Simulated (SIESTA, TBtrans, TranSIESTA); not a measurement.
# 11 atomic layers of AlP(001), P-terminated, between Al(100) leads (relaxed at zero bias, lead layers held): electron transport, part 4 of 4

Aim: how much does the transmission of 11 atomic layers of AlP(001), P-terminated, between Al(100) leads (relaxed at zero bias, lead layers held) hang on the level of theory, and what does each level cost? The current runs along the third cell vector; the first and last atoms are layers of the leads.

SIESTA 5.4.2, TranSIESTA 5.4.2 and TBtrans 5.4.2; PBE, numerical atomic orbitals (DZP), PseudoDojo norm-conserving files converted to PSML; other levels are named step by step (the session's first sound run).

So far, conductance (G₀): step 5 (transmission at zero bias) 0.00877; step 7 (case periodic cell) 0.00910; step 9 (case basis SZP, periodic cell) 0.00659.

### Step 10. The junction at zero bias, case functional LDA, periodic cell

This step: LDA, numerical atomic orbitals (DZP), PseudoDojo norm-conserving files converted to PSML; periodic run of the junction (SIESTA 5.4.2).

Changed here: functional LDA, periodic cell. The functional moves the levels of the channel against the Fermi level. The electrode was run again at this level first.

Input file DEV.fdf:

```
SystemLabel DEV
NumberOfAtoms 37
NumberOfSpecies 2
%block ChemicalSpeciesLabel
  1 13 Al
  2 15 P
%endblock ChemicalSpeciesLabel
LatticeConstant 1.0 Ang
%block LatticeVectors
  4.040000 0.000000 0.000000
  0.000000 4.040000 0.000000
  0.000000 0.000000 39.997954
%endblock LatticeVectors
AtomicCoordinatesFormat Ang
%block AtomicCoordinatesAndAtomicSpecies
  0.000000 0.000000 1.010000 1
  2.020000 2.020000 1.010000 1
  2.020000 0.000000 3.030000 1
  0.000000 2.020000 3.030000 1
  0.000000 0.000000 5.050000 1
  2.020000 2.020000 5.050000 1
  2.020000 0.000000 7.070000 1
  0.000000 2.020000 7.070000 1
  -0.000000 0.000000 8.931673 1
  2.020000 2.020000 9.049515 1
  2.020000 0.000000 10.829598 1
  -0.000000 2.020000 10.963341 1
  -0.000000 -0.000000 12.488800 2
  2.020000 0.000000 13.826190 1
  2.020000 2.020000 15.106430 2
  0.000000 2.020000 16.402394 1
  -0.000000 0.000000 17.693871 2
  2.020000 0.000000 18.989101 1
  2.020000 2.020000 20.284496 2
  0.000000 2.020000 21.575761 1
  -0.000000 0.000000 22.872847 2
  2.020000 -0.000000 24.154937 1
  2.020000 2.020000 25.496929 2
  2.020000 0.000000 27.158536 1
  0.000000 2.020000 27.022733 1
  0.000000 0.000000 28.946862 1
  2.020000 2.020000 29.072632 1
  2.020000 0.000000 30.959739 1
  0.000000 2.020000 30.973432 1
  0.000000 0.000000 32.927954 1
  2.020000 2.020000 32.927954 1
  2.020000 0.000000 34.947954 1
  0.000000 2.020000 34.947954 1
  0.000000 0.000000 36.967954 1
  2.020000 2.020000 36.967954 1
  2.020000 0.000000 38.987954 1
  0.000000 2.020000 38.987954 1
%endblock AtomicCoordinatesAndAtomicSpecies
XC.Functional LDA
XC.Authors PW92
PAO.BasisSize DZP
PAO.EnergyShift 0.01 Ry
PAO.SplitNorm 0.15
Mesh.Cutoff 250 Ry
ElectronicTemperature 300 K
Spin non-polarized
MaxSCFIterations 200
SCF.MustConverge true
SCF.DM.Tolerance 0.0001
SCF.H.Tolerance 0.001 eV
SCF.Mixer.Method Pulay
SCF.Mixer.Weight 0.05
SCF.Mixer.History 10
WriteMullikenPop 1
%block kgrid.MonkhorstPack
  6 0 0 0.0
  0 6 0 0.0
  0 0 2 0.0
%endblock kgrid.MonkhorstPack
%block TS.Elecs
  Left
  Right
%endblock TS.Elecs
%block TS.Elec.Left
  HS ELEC.TSHS
  DM-init bulk
  chemical-potential Left
  semi-inf-direction -A3
  electrode-position 1
  bulk true
  Eta 0.0001 eV
  Out-of-core true
  tbt.Out-of-core false
%endblock TS.Elec.Left
%block TS.Elec.Right
  HS ELEC.TSHS
  DM-init bulk
  chemical-potential Right
  semi-inf-direction +A3
  electrode-position end -1
  bulk true
  Eta 0.0001 eV
  Out-of-core true
  tbt.Out-of-core false
%endblock TS.Elec.Right
%block TS.ChemPots
  Left
  Right
%endblock TS.ChemPots
%block TS.ChemPot.Left
  mu V/2
  contour.eq
    begin
      C-Left
      T-Left
    end
%endblock TS.ChemPot.Left
%block TS.Contour.C-Left
  part circle
  from -30.0 eV + V/2 to -10 kT + V/2
  points 25
  method g-legendre
%endblock TS.Contour.C-Left
%block TS.Contour.T-Left
  part tail
  from prev to inf
  points 10
  method g-fermi
%endblock TS.Contour.T-Left
%block TS.ChemPot.Right
  mu -V/2
  contour.eq
    begin
      C-Right
      T-Right
    end
%endblock TS.ChemPot.Right
%block TS.Contour.C-Right
  part circle
  from -30.0 eV - V/2 to -10 kT - V/2
  points 25
  method g-legendre
%endblock TS.Contour.C-Right
%block TS.Contour.T-Right
  part tail
  from prev to inf
  points 10
  method g-fermi
%endblock TS.Contour.T-Right
TS.Elecs.Neglect.Principal true
TS.Contours.Eq.Pole 2.5 eV
%block TS.Contours.nEq
  neq
%endblock TS.Contours.nEq
%block TS.Contour.nEq.neq
  part line
  from -|V|/2 - 5 kT to |V|/2 + 5 kT
  delta 0.02 eV
  method mid-rule
%endblock TS.Contour.nEq.neq
Diag.ParallelOverK true
SaveElectrostaticPotential true
DM.UseSaveDM true
SolutionMethod diagon
TS.HS.Save true
```

Command:

```console
OMP_NUM_THREADS=1 mpirun -n 4 siesta DEV.fdf > lda.scf0.out
```

The log of the run:

```text
[...]
initatomlists: Number of atoms, orbitals, and projectors:     37   481   666
siesta: k-grid: Number of k-points = 46
Attempting to read DM from file... Failed...
InitMesh: MESH = 40 x 40 x 384 = 614400
[...]
iscf     Eharris(eV)        E_KS(eV)     FreeEng(eV)     dDmax    Ef(eV) dHmax(eV)
[...]
scf:   19    -3129.851694    -3129.851692    -3129.876107  0.000095 -4.537150  0.002579
   scf:   20    -3129.851699    -3129.851696    -3129.876116  0.000263 -4.537386  0.001966
   scf:   21    -3129.851696    -3129.851696    -3129.876117  0.000046 -4.537439  0.001295
   scf:   22    -3129.851696    -3129.851696    -3129.876119  0.000073 -4.537492  0.000789
[...]
SCF Convergence by DM+H criterion
max |DM_out - DM_in|         :     0.0000734749
max |H_out - H_in|      (eV) :     0.0007886261
SCF cycle converged after 22 iterations
siesta:         Total =   -3129.851696
siesta:         Fermi =      -4.537492
Job completed
```

Elapsed: 3.3 min, on 4 MPI ranks of Arm Neoverse V1, shared host; peak memory 1.7 GiB.

Counted from each run's Fermi level, the end layer's on-site energies lie 0.057 eV from those of the bulk electrode, a step that scatters a little.

### Step 11. T(E) at 0 V, case functional LDA, periodic cell

This step: LDA, numerical atomic orbitals (DZP), PseudoDojo norm-conserving files converted to PSML; Hamiltonian of the periodic cell between leads' self-energies (TBtrans 5.4.2).

Input file TBT.fdf:

```
TS.Voltage 0 eV
TBT.HS DEV.TSHS
%block TBT.k
  12 0 0 0.0
  0 12 0 0.0
  0 0 1 0.0
%endblock TBT.k
%block TBT.Contour.line
  from -0.62 eV to 0.62 eV
  delta 0.04 eV
  method mid-rule
%endblock TBT.Contour.line
TBT.T.Bulk true
TBT.DOS.Gf true
TBT.T.Eig 0
TBT.Elecs.Eta 0.0001 eV
%include DEV.fdf
```

Command:

```console
OMP_NUM_THREADS=1 mpirun -n 4 tbtrans TBT.fdf > lda.tbt0.out
```

The log of the run:

```text
[set-up: chosen lines alone; mixer, timer, moment and ruler lines and repeats of a warning are left out throughout]
                           *  WELCOME TO TBtrans  *
reinit: Reading from file TBT.fdf
reinit: System Label: DEV
tbt: Number of transport k-points = 74
tbt: Electronic temperature (reference)             =  300.0000 K
tbt: No applied bias
tbt:           >> Electrodes <<
tbt: >> Left
tbt:   Chemical shift                               =    0.000000 eV
tbt:   Electronic temperature                       =  300.000000 K
[...]
tbt:   Electronic temperature                       =  300.000000 K
tbt:   Electrode self-energy imaginary Eta          =  0.1000E-03 eV
ts:              >> TBtrans contour <<
 Left principal cell is perfect!
 Right principal cell is perfect!
Region (21): [A]-device
  [ 9 -- 29 ]
  [ 1 -- 8 ]
  [ 9 -- 14 ]
  [ 30 -- 37 ]
  [ 23 -- 29 ]
Region (4): [TRI] device region
tbt: [memory] sum of electrode and sparse: 24.607 MB
tbt: Estimated file size of DEV.TBT.nc: 4.244 MB
[...]
Currents (ensure entire Fermi function window):
Left -> Right, V [V] / I [A]:  0.00000     V /  0.00000     A
Left -> Right, V [V] / P [W]:  0.00000     V /  0.00000     W
```

Elapsed: 86 s, on 4 MPI ranks; peak memory 0.28 GiB.

One spin. The transmission by energy, zero at the Fermi level:

| energy (eV) | transmission |
| --- | --- |
| -0.600 | 0.00279 |
| -0.560 | 0.00281 |
| -0.520 | 0.00286 |
| -0.480 | 0.00297 |
| -0.440 | 0.00372 |
| -0.400 | 0.00366 |
| -0.360 | 0.00396 |
| -0.320 | 0.00416 |
| -0.280 | 0.00479 |
| -0.240 | 0.00885 |
| -0.200 | 0.00644 |
| -0.160 | 0.00645 |
| -0.120 | 0.00704 |
| -0.080 | 0.00788 |
| -0.040 | 0.00915 |
| 0.000 | 0.0109 |
| 0.040 | 0.0131 |
| 0.080 | 0.0163 |
| 0.120 | 0.0210 |
| 0.160 | 0.0287 |
| 0.200 | 0.0350 |
| 0.240 | 0.0398 |
| 0.280 | 0.0593 |
| 0.320 | 0.0640 |
| 0.360 | 0.0648 |
| 0.400 | 0.0757 |
| 0.440 | 0.0728 |
| 0.480 | 0.0934 |
| 0.520 | 0.110 |
| 0.560 | 0.130 |
| 0.600 | 0.152 |

The conductance is 0.0113 G0, 29 % over that of the case PBE, DZP. The thermopower is negative, since T(E) rises through the Fermi level. Per area that is a resistance of 0.186 Ω µm².

### Step 12. Self-consistent junction, 0 V (run 2)

This step: PBE, numerical atomic orbitals (DZP), PseudoDojo norm-conserving files converted to PSML; periodic run of the junction (SIESTA 5.4.2).

 The transverse mesh named in this case acts in the transmission step alone.

Changes to DEV.fdf since step 10:

```diff
@@ -53,4 +53,4 @@
 %endblock AtomicCoordinatesAndAtomicSpecies
-XC.Functional LDA
-XC.Authors PW92
+XC.Functional GGA
+XC.Authors PBE
 PAO.BasisSize DZP
```

Command:

```console
OMP_NUM_THREADS=1 mpirun -n 4 siesta DEV.fdf > dense.scf0.out
```

The log of the run:

```text
[...]
initatomlists: Number of atoms, orbitals, and projectors:     37   481   666
siesta: k-grid: Number of k-points = 46
Attempting to read DM from file... Failed...
InitMesh: MESH = 40 x 40 x 384 = 614400
[...]
iscf     Eharris(eV)        E_KS(eV)     FreeEng(eV)     dDmax    Ef(eV) dHmax(eV)
[...]
scf:   17    -3086.921753    -3086.921688    -3086.944987  0.001036 -4.324535  0.003820
   scf:   18    -3086.921702    -3086.921695    -3086.945002  0.000321 -4.324644  0.002069
   scf:   19    -3086.921700    -3086.921698    -3086.945013  0.000346 -4.324755  0.001225
   scf:   20    -3086.921697    -3086.921698    -3086.945015  0.000080 -4.324790  0.000703
[...]
SCF Convergence by DM+H criterion
max |DM_out - DM_in|         :     0.0000801383
max |H_out - H_in|      (eV) :     0.0007033115
SCF cycle converged after 20 iterations
siesta:         Total =   -3086.921698
siesta:         Fermi =      -4.324790
Job completed
```

Run time: 3.1 min. Hardware: 4 MPI ranks; peak memory 1.7 GiB.

Counted from each run's Fermi level, the end layer's on-site energies lie 0.051 eV from those of the bulk electrode, a step that scatters a little.

### Step 13. T(E) at 0 V

This step: PBE, numerical atomic orbitals (DZP), PseudoDojo norm-conserving files converted to PSML; Hamiltonian of the periodic cell between leads' self-energies (TBtrans 5.4.2).

Changes to TBT.fdf since step 11:

```diff
@@ -3,4 +3,4 @@
 %block TBT.k
-  12 0 0 0.0
-  0 12 0 0.0
+  24 0 0 0.0
+  0 24 0 0.0
   0 0 1 0.0
```

Command:

```console
OMP_NUM_THREADS=1 mpirun -n 4 tbtrans TBT.fdf > dense.tbt0.out
```

The log of the run:

```text
[set-up: chosen lines alone; mixer, timer, moment and ruler lines and repeats of a warning are left out throughout]
                           *  WELCOME TO TBtrans  *
reinit: Reading from file TBT.fdf
reinit: System Label: DEV
tbt: Number of transport k-points = 290
tbt: Electronic temperature (reference)             =  300.0000 K
tbt: No applied bias
tbt:           >> Electrodes <<
tbt: >> Left
tbt:   Chemical shift                               =    0.000000 eV
tbt:   Electronic temperature                       =  300.000000 K
[...]
tbt:   Electronic temperature                       =  300.000000 K
tbt:   Electrode self-energy imaginary Eta          =  0.1000E-03 eV
ts:              >> TBtrans contour <<
 Left principal cell is perfect!
 Right principal cell is perfect!
Region (21): [A]-device
  [ 9 -- 29 ]
  [ 1 -- 8 ]
  [ 9 -- 14 ]
  [ 30 -- 37 ]
  [ 23 -- 29 ]
Region (4): [TRI] device region
tbt: [memory] sum of electrode and sparse: 24.669 MB
tbt: Estimated file size of DEV.TBT.nc: 16.613 MB
[...]
Currents (ensure entire Fermi function window):
Left -> Right, V [V] / I [A]:  0.00000     V /  0.00000     A
Left -> Right, V [V] / P [W]:  0.00000     V /  0.00000     W
```

Run time: 5.5 min. Hardware: 4 MPI ranks; peak memory 0.32 GiB.

One spin. The transmission by energy, zero at the Fermi level:

energy (eV), transmission and a bar:
```
   -0.600      0.003 
   -0.560      0.003 
   -0.520      0.002 
   -0.480      0.003 
   -0.440      0.003 
   -0.400      0.003 
   -0.360      0.003 
   -0.320      0.004 
   -0.280      0.004 
   -0.240      0.004 
   -0.200      0.005 #
   -0.160      0.005 #
   -0.120      0.006 #
   -0.080      0.006 #
   -0.040      0.007 #
    0.000      0.012 ##
    0.040      0.009 #
    0.080      0.010 ##
    0.120      0.013 ###
    0.160      0.018 ####
    0.200      0.024 #####
    0.240      0.033 #######
    0.280      0.042 #########
    0.320      0.053 ############
    0.360      0.069 ################
    0.400      0.075 #################
    0.440      0.081 ###################
    0.480      0.093 #####################
    0.520      0.101 #######################
    0.560      0.113 ##########################
    0.600      0.129 ##############################
```

The conductance is 0.00952 G0, 8.6 % over that of the case PBE, DZP. That is a thermal mean; T at the Fermi level itself gives 0.0124 G0, and T(E) is not smooth near it. Per area that is a resistance of 0.221 Ω µm².

### Step 14. The ladder of levels

This step: transmission of one junction over levels of basis, functional and code, with cost (SIESTA post-processed).

The levels are set side by side. They share one geometry, unless a row names other leads, so they differ by the settings that each row names.

Times from shared hosts. Ladder, by row:

| level | program | T at E_F, sum over listed spins | conductance (G0) | r.m.s. of T(E) from the first row | core-minutes, all zero-bias steps |
| --- | --- | --- | --- | --- | --- |
| PBE, DZP | TBtrans | 0.008302 | 0.008765 | 0 | 37.63 |
| periodic cell | TBtrans | 0.008758 | 0.009098 | 0.003248 | 19.04 |
| basis SZP, periodic cell | TBtrans | 0.006349 | 0.006587 | 0.007892 | 10.16 |
| functional LDA, periodic cell | TBtrans | 0.01093 | 0.01135 | 0.01023 | 20.34 |
| periodic cell, transverse k mesh 24×24 | TBtrans | 0.01236 | 0.009523 | 0.006022 | 35.31 |

1e-10 stands for smaller values and for energies where a level's lead has no channel. Table of transmission by energy, zero at the Fermi level:

| energy (eV) | PBE, DZP | periodic cell | basis SZP, periodic cell | functional LDA, periodic cell | periodic cell, transverse k mesh … |
| --- | --- | --- | --- | --- | --- |
| -0.600 | 0.00243 | 0.00224 | 0.00187 | 0.00279 | 0.00297 |
| -0.520 | 0.00240 | 0.00233 | 0.00187 | 0.00286 | 0.00250 |
| -0.480 | 0.00379 | 0.00257 | 0.00205 | 0.00297 | 0.00270 |
| -0.440 | 0.00262 | 0.00257 | 0.00210 | 0.00372 | 0.00268 |
| -0.360 | 0.00324 | 0.00317 | 0.00231 | 0.00396 | 0.00314 |
| -0.280 | 0.00370 | 0.00377 | 0.00290 | 0.00479 | 0.00401 |
| -0.240 | 0.00438 | 0.00572 | 0.00332 | 0.00885 | 0.00429 |
| -0.200 | 0.00752 | 0.00596 | 0.00759 | 0.00644 | 0.00472 |
| -0.120 | 0.00543 | 0.00747 | 0.00419 | 0.00704 | 0.00647 |
| -0.040 | 0.00706 | 0.00733 | 0.00546 | 0.00915 | 0.00694 |
| 0.000 | 0.00830 | 0.00876 | 0.00635 | 0.0109 | 0.0124 |
| 0.040 | 0.0103 | 0.0106 | 0.00752 | 0.0131 | 0.00878 |
| 0.120 | 0.0157 | 0.0159 | 0.0118 | 0.0210 | 0.0133 |
| 0.200 | 0.0197 | 0.0198 | 0.0130 | 0.0350 | 0.0237 |
| 0.240 | 0.0262 | 0.0328 | 0.0174 | 0.0398 | 0.0327 |
| 0.280 | 0.0505 | 0.0461 | 0.0317 | 0.0593 | 0.0416 |
| 0.360 | 0.0606 | 0.0615 | 0.0523 | 0.0648 | 0.0688 |
| 0.440 | 0.0710 | 0.0676 | 0.0626 | 0.0728 | 0.0811 |
| 0.480 | 0.0729 | 0.0810 | 0.0623 | 0.0934 | 0.0930 |
| 0.520 | 0.0914 | 0.0931 | 0.0738 | 0.110 | 0.101 |
| 0.600 | 0.121 | 0.129 | 0.107 | 0.152 | 0.129 |

### Step 15. Results

```
conductance, PBE, DZP                                                                : 0.00877 G₀
conductance, periodic cell                                                           : 0.00910 G₀
conductance, basis SZP, periodic cell                                                : 0.00659 G₀
conductance, functional LDA, periodic cell                                           : 0.0113 G₀
conductance, periodic cell, transverse k mesh 24×24                                  : 0.00952 G₀
largest force component left on a free atom in the relaxation shown, at its settings : 0.0530 eV/Å
```

In words: The conductance is 0.00877 G0 by PBE, DZP and spans 0.00659 (basis SZP, periodic cell) to 0.0113 G0 (functional LDA, periodic cell) over the 5 levels of the ladder counted here; side tests aren't counted. So the choice matters moderately. In the case PBE, DZP the junction passes 0.27 % of what the lead's channels allow. Among rungs that give a conductance the cost spans 10 to 38 core-minutes on shared hosts, where costs within about 30 % count as alike and the number of cycles enters too; among the ladder's rungs the cheapest within 10 % of the conductance by PBE, DZP is periodic cell, a match at the Fermi level that need not hold over the whole curve. In the case periodic cell, transverse k mesh 24×24 T(E) doesn't run one way near the Fermi level; it lies from 0.0064 to 0.012 within 0.08 eV. T(E) is not on one transverse mesh throughout (12×12 and 24×24), so differences between cases hold the meshes' errors too. TranSIESTA warns that the electrodes have fewer than the 20 k-points along the current that it recommends. The first level has open boundaries; rungs on a periodic cell are best compared with each other, since against an open run the change of boundary enters too. The barrier is strained to the lead's lattice, with one termination and registry; semilocal functionals give it too small a gap. Of the session's 17 records, 4 are not shown: repeated electrode runs and relaxations, cycles of the same form as earlier ones, some side tests of settings, or summaries that rest on unsound runs.

[Logs are printed without paths, hosts, clocks, repeated set-up lines and the standing remarks that a program may print on its own settings, such as how far it seeks lower states.]

[Hosts, paths, dates, database ids (printed as entryN), source tags and the programs' standing remarks are cut or masked in the printed files.]

[The hand estimate by Mott's formula is printed only where it lies within 25 % of the full integral.]
